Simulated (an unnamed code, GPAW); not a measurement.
# Ballistic transport through a Na chain with a Ti atom on top of one atom, from relaxation to T(E)

How well does a Na chain with a Ti atom on top of one atom conduct once its atoms have relaxed, and how much do cheaper levels lose?

Method: unnamed-code plane waves; relaxation of the junction with the lead ends held, in the first sound run; inputs show where later runs differ, in GPAW 26.7.0 and the unnamed code.

Most raw output is cut from this account.

### Step 1. The starting structure

The cell holds 16 atoms: 15 Na and 1 Ti. Cell: a = 9.000 Å, b = 9.000 Å, c = 49.500 Å, α = 90.0°, β = 90.0°, γ = 90.0°. Regions: left lead, 7 atoms (7 Na); channel, 2 atoms (1 Na and 1 Ti); right lead, 7 atoms (7 Na). Vacuum lies along a and b. The structure is stacked along c, and the current runs across the ab planes.

### Step 2. Relaxation

Transmission follows bond lengths closely, so the atoms between the held lead ends are relaxed first, from a slightly shaken start that lets symmetry break.

Contents of input.yaml:

```yaml
crystal:
  lattice:
    - [9.0, 0.0, 0.0]
    - [0.0, 9.0, 0.0]
    - [0.0, 0.0, 49.5]
  atoms:
    - { symbol: Na, position: [0.5, 0.5, 0.0333333333] }
    - { symbol: Na, position: [0.5, 0.5, 0.1] }
    - { symbol: Na, position: [0.5, 0.5, 0.1666666667] }
    - { symbol: Na, position: [0.5, 0.5, 0.2333333333] }
    - { symbol: Na, position: [0.5, 0.5, 0.3] }
    - { symbol: Na, position: [0.4980175877, 0.5021026116, 0.3672965783] }
    - { symbol: Na, position: [0.5034364058, 0.506059487, 0.4330998852] }
    - { symbol: Na, position: [0.501813924, 0.4987792611, 0.4991364554] }
    - { symbol: Ti, position: [0.7915538029, 0.5004538745, 0.4994453486] }
    - { symbol: Na, position: [0.4993617633, 0.5037341669, 0.567012395] }
    - { symbol: Na, position: [0.5019078122, 0.5011504081, 0.6332271056] }
    - { symbol: Na, position: [0.5, 0.5, 0.7] }
    - { symbol: Na, position: [0.5, 0.5, 0.7666666667] }
    - { symbol: Na, position: [0.5, 0.5, 0.8333333333] }
    - { symbol: Na, position: [0.5, 0.5, 0.9] }
    - { symbol: Na, position: [0.5, 0.5, 0.9666666667] }
kpoints:
  mp_grid: { grid: [1, 1, 2] }
hamiltonian:
  xc: pbe
scf:
  occupations: { method: fermi_dirac, width: 0.1 }
relax:
  f_tol: 0.03
  max_steps: 80
  constraints: [{ sites: [0, 1, 2, 3, 4, 11, 12, 13, 14, 15] }]
```

Started as:

```bash
dft run input.yaml --threads 4 --pin off --max-ram 8192MiB --backend cpu --events-out ev --progress --plain --runs-dir out
```

Elapsed: 75 s, on 4 threads of Intel Xeon 6975P-C (Granite Rapids), shared host; peak memory 3.9 GiB.

Step by step:

```tsv
step	energy less that of the first step (eV)	largest force component (eV/Å)
1	0.0000	1.2028
2	-0.1891	0.8209
3	-0.3499	0.4460
4	-0.4821	0.2635
5	-0.6108	0.2161
6	-0.7015	0.1105
7	-0.7349	0.0709
8	-0.7404	0.0214
9	-0.7404	0.0215
10	-0.7415	0.0128
11	-0.7421	0.0042
12	-0.7423	0.0036
```

The atoms that moved most (Å):

```tsv
atom	dx	dy	dz	length
Na8	-1.132	0.021	-0.106	1.137
Na7	1.012	-0.030	0.051	1.014
Na10	0.957	-0.017	-0.182	0.974
Ti9	-0.548	0.022	-0.014	0.549
Na6	-0.441	-0.013	0.142	0.464
Na11	-0.336	-0.007	-0.180	0.381
```

This step gave:

| Property | Result |
| --- | --- |
| free energy | -24782.5309 eV |
| smearing term TS | 0.7651 eV |
| symmetry operations | 1 |

The relaxation lowered the energy of the cell by 0.742 eV.

### Step 3. Plane waves, PBE

Plane waves give the reference curve, free of the bias of atom-centred orbitals.

This step: unnamed-code plane waves; Landauer transmission by layers, zero bias (unnamed code).

Contents of input.yaml:

```yaml
crystal:
  lattice:
    - [9.0, 0.0, 0.0]
    - [0.0, 9.0, 0.0]
    - [0.0, 0.0, 49.5]
  atoms:
    - { symbol: Na, position: [0.5, 0.5, 0.0333333333] }
    - { symbol: Na, position: [0.5, 0.5, 0.1] }
    - { symbol: Na, position: [0.5, 0.5, 0.1666666667] }
    - { symbol: Na, position: [0.5, 0.5, 0.2333333333] }
    - { symbol: Na, position: [0.5, 0.5, 0.3] }
    - { symbol: Na, position: [0.4489636158, 0.5007129396, 0.3701605237] }
    - { symbol: Na, position: [0.615898797, 0.5026759534, 0.4341354936] }
    - { symbol: Na, position: [0.3760289087, 0.5011456056, 0.4970012472] }
    - { symbol: Ti, position: [0.7306129786, 0.502873199, 0.4991720937] }
    - { symbol: Na, position: [0.605704944, 0.5018806553, 0.5633416188] }
    - { symbol: Na, position: [0.4645804923, 0.5003682447, 0.6295882894] }
    - { symbol: Na, position: [0.5, 0.5, 0.7] }
    - { symbol: Na, position: [0.5, 0.5, 0.7666666667] }
    - { symbol: Na, position: [0.5, 0.5, 0.8333333333] }
    - { symbol: Na, position: [0.5, 0.5, 0.9] }
    - { symbol: Na, position: [0.5, 0.5, 0.9666666667] }
kpoints:
  mp_grid: { grid: [1, 1, 2] }
hamiltonian:
  xc: pbe
scf:
  occupations: { method: fermi_dirac, width: 0.1 }
output:
  transmission:
    leads: [[0, 1]]
    e_range: [-2, 2]
    de: 0.025
    kmesh: [1, 1]
    reduced_basis: true
  write_potential: true
  write_density: true
  volumetric_format: npy
  elf: true
```

Wall time 85 s (4 threads); peak memory 4 GiB.

Numbers from this step:

```
free energy                                             : -24782.5317 eV
smearing term TS                                        : 0.7652 eV
lead level                                              : 0 eV from the Fermi level
transmission at the Fermi level (one spin)              : 0.9955
open channels of the lead at the Fermi level (one spin) : 1
step of the potential along the lead                    : 2.6 meV
offset of the lead                                      : 0 Å
filling of the lead less its bulk value, in size        : 9.1 meV
conductance                                             : 0.9256 G₀
```

One spin. Transmission, zone mean against energy, zero at the Fermi level:

energy (eV), transmission, zone mean and a bar:
```
   -2.000       0.00 
   -1.900       0.00 
   -1.800       0.00 
   -1.700       0.00 
   -1.600       0.00 
   -1.500       0.00 
   -1.400       0.00 
   -1.300       0.00 
   -1.200       0.00 
   -1.100       0.00 
   -1.000       0.00 
   -0.900       0.00 
   -0.800       0.25 #####
   -0.700       0.76 ##############
   -0.600       0.94 ##################
   -0.500       0.97 ###################
   -0.450       0.98 ###################
   -0.400       0.98 ###################
   -0.300       0.97 ###################
   -0.200       0.97 ##################
   -0.100       0.06 #
   -0.050       1.00 ###################
    0.000       1.00 ###################
    0.100       0.31 ######
    0.200       0.50 #########
    0.300       0.04 #
    0.400       0.59 ###########
    0.500       0.52 ##########
    0.600       0.00 
    0.700       0.31 ######
    0.800       0.53 ##########
    0.900       0.63 ############
    1.000       0.69 #############
    1.100       0.76 ##############
    1.175       0.95 ##################
    1.200       0.57 ###########
    1.300       0.74 ##############
    1.400       0.76 ##############
    1.425       0.76 ##############
    1.500       0.75 ##############
    1.600       0.71 #############
    1.700       0.63 ############
    1.800       1.57 ##############################
    1.900       1.50 #############################
    2.000       1.53 #############################
```

One spin. The open channels, zone mean by energy, zero at the Fermi level:

```tsv
energy (eV)	open channels, zone mean
-1.000	0
-0.800	1
-0.600	1
-0.400	1
-0.200	1
0.000	1
0.200	1
0.400	1
0.600	1
0.800	1
1.000	1
1.200	1
1.400	1
1.600	1
1.800	3
2.000	3
```

Crystal 0, spin -, k parallel (0, 0); distinct values, listed up to 1.5 1/Å. Table of Im kz of the slowest decaying states by energy, zero at the Fermi level:

```tsv
energy (eV)	decay 1 (Å⁻¹)	decay 2 (Å⁻¹)	decay 3 (Å⁻¹)	decay 4 (Å⁻¹)
-2.0000	0.530	1.02	1.08	1.16
-1.7500	0.467	0.982	1.05	1.13
-1.5000	0.394	0.947	1.02	1.10
-1.2500	0.304	0.910	0.990	1.07
-1.0000	0.170	0.871	0.958	1.04
-0.7500	0.831	0.924	1.01	1.15
-0.5000	0.789	0.889	0.976	1.13
-0.2500	0.745	0.853	0.942	1.10
0.0000	0.697	0.814	0.907	1.07
0.2500	0.647	0.774	0.870	1.03
0.5000	0.592	0.732	0.831	1.00
0.7500	0.531	0.686	0.791	0.969
1.0000	0.462	0.638	0.748	0.935
1.2500	0.382	0.585	0.703	0.899
1.5000	0.279	0.527	0.654	0.862
1.7500	0.0977	0.461	0.602	0.823
2.0000	0.384	0.545	0.782	0.860
```

Crystal 0, spin -, k parallel (0, 0). The Re kz of states that move upwards by energy, zero at the Fermi level:

```tsv
energy (eV)	channel 1 (Å⁻¹)	channel 2 (Å⁻¹)	channel 3 (Å⁻¹)
-1.000	-	-	-
-0.800	0.149	-	-
-0.600	0.271	-	-
-0.400	0.354	-	-
-0.200	0.421	-	-
0.000	0.479	-	-
0.200	0.531	-	-
0.400	0.578	-	-
0.600	0.623	-	-
0.800	0.664	-	-
1.000	0.704	-	-
1.200	0.742	-	-
1.400	0.779	-	-
1.600	0.815	-	-
1.800	0.0637	0.0637	0.852
2.000	0.242	0.242	0.892
```

The electrostatic potential energy of an electron (with the applied field's), less the Fermi level, planar mean oscillates, so the rows of the table below give means over windows of 3.3 Å about each position, cut where the curve ends. Its maxima inside the range that stand out by 2 % of the span (Å: eV): 3.3: 2.91, 6.6: 2.91, 9.9: 2.90, 13.2: 2.91, 16.6: 2.90, 19.8: 2.71, 22.8: 2.53, 26.5: 2.56, 29.6: 2.77, 32.9: 2.92, 36.3: 2.91, 39.6: 2.91, 42.9: 2.91, 46.2: 2.91. Its first 14 minima: 1.6: 1.57, 5.0: 1.57, 8.2: 1.57, 11.6: 1.58, 14.8: 1.55, 18.3: 1.50, 21.4: 1.40, 24.6: -0.540, 27.9: 1.42, 31.2: 1.52, 34.6: 1.55, 38.0: 1.58, 41.2: 1.57, 44.5: 1.57.

Electrostatic potential energy of an electron (with the applied field's), less the Fermi level, planar mean against z; means over each step:

```tsv
z (Å)	electrostatic potential energy of an electron (with the applied field's), less the Fermi level, planar mean (eV)
1.65	2.45
4.95	2.45
8.25	2.45
11.55	2.45
14.85	2.43
18.15	2.37
21.45	2.23
24.75	1.22
28.05	2.27
31.35	2.40
34.65	2.44
37.95	2.45
41.25	2.45
44.55	2.45
47.85	2.43
```

The valence density, planar mean oscillates, so the rows of the table below give means over windows of 3.3 Å about each position, cut where the curve ends. Its first 14 maxima inside the range that stand out by 2 % of the span (Å: e/Å³): 1.6: 0.142, 5.0: 0.142, 8.2: 0.142, 11.6: 0.142, 14.8: 0.142, 18.3: 0.141, 21.4: 0.141, 24.6: 0.278, 27.9: 0.141, 31.2: 0.140, 34.6: 0.142, 38.0: 0.142, 41.2: 0.142, 44.5: 0.142. Its minima: 3.2: 0.00433, 6.7: 0.00435, 9.8: 0.00432, 13.3: 0.00440, 16.4: 0.00399, 19.9: 0.00432, 22.6: 0.00684, 26.8: 0.00674, 29.4: 0.00418, 33.1: 0.00398, 36.2: 0.00439, 39.7: 0.00432, 42.9: 0.00435, 46.2: 0.00433.

Table of valence density, planar mean by z; means over each step:

z (Å), valence density, planar mean (e/Å³) and a bar from the least value:
```
     1.65      0.034 
     4.95      0.034 
     8.25      0.034 
    11.55      0.034 
    14.85      0.034 
    18.15      0.034 
    21.45      0.035 #
    24.75      0.077 ##############################
    28.05      0.034 #
    31.35      0.034 
    34.65      0.034 
    37.95      0.034 
    41.25      0.034 
    44.55      0.034 
    47.85      0.035 #
```

ELF in the ca plane at fractional y = 0.500, with atoms of Na and Ti within 0.2 Å of it. It is the smooth field of the valence electrons, not physical close to the nuclei.

Ten even steps from '0' (0.00) to '9' (0.94), each cell a mean:
```
11111111000000000001357742000000000001111111
11111111222222222111134421111222222222111111
11111223344444554310012210123444433333322221
22223345555544577530014300146765555555544333
44444567775322368741147620268753345677765555
66666788873100026852463553478410013688887777
88888899961001102763561363474101001599998888
99988899950146530462256632461145410399987789
99864579940264450253125312540354630389632258
98410014850264550265334334630453540385100014
95101101571045520377666667740256520571023201
83035540275001101576321246761012102740255530
71154462168410014751012102674100026830453540
71154462059965457620255520377532479930365530
82035640169987777510453540167666799940135310
94001100279987666400464630156666799972000002
98300001589875555410145410145445689986200137
99753236898754334420001000244323467898655579
99987778887532222331000002332111246788888899
88888888765311001222221223321000123567888888
66777776532100000011233322100000001245666666
44555443210000000000122210000000000112344444
22222211000000000000134421000000000001122222
11111110000000000001267741000000000000011111
```
Columns run along c (16.0 Å, from fractional 0.34 to 0.66 of the cell), rows up along a (9.0 Å). Atoms in or near the plane, at fractional coordinates: Na at (0.37, 0.45), Na at (0.43, 0.62), Na at (0.50, 0.38), Ti at (0.50, 0.73), Na at (0.56, 0.61), Na at (0.63, 0.46).

Valence density in the ca plane at fractional y = 0.500, with atoms of Na and Ti within 0.2 Å of it. It is the smooth field of the valence electrons, not physical close to the nuclei.

Ten steps, logarithmic in the rise over the least value, from '0' (0 e/Å³) to '9' (17 e/Å³), each cell a mean:
```
00000000000000000000000000000000000000000000
00000000000000000000000000000000000000000000
00000000000000000000000000000000000000000000
00000000000000000000012210000000000000000000
00000000000000000000246531000000000000000000
00000000000000000001478752100000000000000000
00000000000001100011478862100001000000000000
00000000000136520001357641100135310000000000
00000000000279951001124311000389720000000000
00000000000279851000111110000489830000000000
00001100000136520000001100000267510000023200
00036631000001100000000000000012100000268620
00159962000000000000022100000000000000389840
00159962000000000000267520000000000000278730
00025631000000000000489830000000000000134310
00001100000000000000379730000000000000000000
00000000000000000000134310000000000000000000
00000000000000000000000000000000000000000000
00000000000000000000000000000000000000000000
00000000000000000000000000000000000000000000
00000000000000000000000000000000000000000000
00000000000000000000000000000000000000000000
00000000000000000000000000000000000000000000
00000000000000000000000000000000000000000000
```
Columns run along c (16.0 Å, from fractional 0.34 to 0.66 of the cell), rows up along a (9.0 Å). Atoms in or near the plane, at fractional coordinates: Na at (0.37, 0.45), Na at (0.43, 0.62), Na at (0.50, 0.38), Ti at (0.50, 0.73), Na at (0.56, 0.61), Na at (0.63, 0.46).

Electrostatic potential energy in the ca plane at fractional y = 0.500, with atoms of Na and Ti within 0.2 Å of it. With pseudopotentials it is smooth inside the atoms' cores, unlike the true potential.

Ten even steps from '0' (-41 eV) to '9' (1 eV), each cell a mean:
```
99999999999999999999999999999999999999999999
99999999999999999999999999999999999999999999
99999999999999999999988889999999999999999999
99999999999999999999876678999999999999999999
99999999999999999998632257999999999999999999
99999999999999999998400026899999999999999999
99999999999887889998400026899988899999999999
99999999999852378998510137999864689999999999
99999999998710038999865578998600068999999999
99999999999720048999988899998500068999988899
99988789999863478999999999999731378999876789
99863268999988889999999999999877789998720278
99830027999999999999877789999999999998600058
99840027999999999998721378999999999998610168
99873368999999999998500068999999999999865689
99988889999999999998600168999999999999988899
99999999999999999998764688999999999999999999
99999999999999999999888889999999999999999999
99999999999999999999999999999999999999999999
99999999999999999999999999999999999999999999
99999999999999999999999999999999999999999999
99999999999999999999999999999999999999999999
99999999999999999999999999999999999999999999
99999999999999999999999999999999999999999999
```
Columns run along c (16.0 Å, from fractional 0.34 to 0.66 of the cell; values clipped at the 3rd and 97th percentile), rows up along a (9.0 Å). Atoms in or near the plane, at fractional coordinates: Na at (0.37, 0.45), Na at (0.43, 0.62), Na at (0.50, 0.38), Ti at (0.50, 0.73), Na at (0.56, 0.61), Na at (0.63, 0.46).

T at the Fermi level is 0.996 of 1 open channels a spin.

[end of part 1 of 3]

[Logs are printed without paths, hosts, clocks, repeated set-up lines and the standing remarks that a program may print on its own settings, such as how far it seeks lower states.]

[Hosts, paths, dates, database ids (printed as entryN), source tags and the programs' standing remarks are cut or masked in the printed files.]
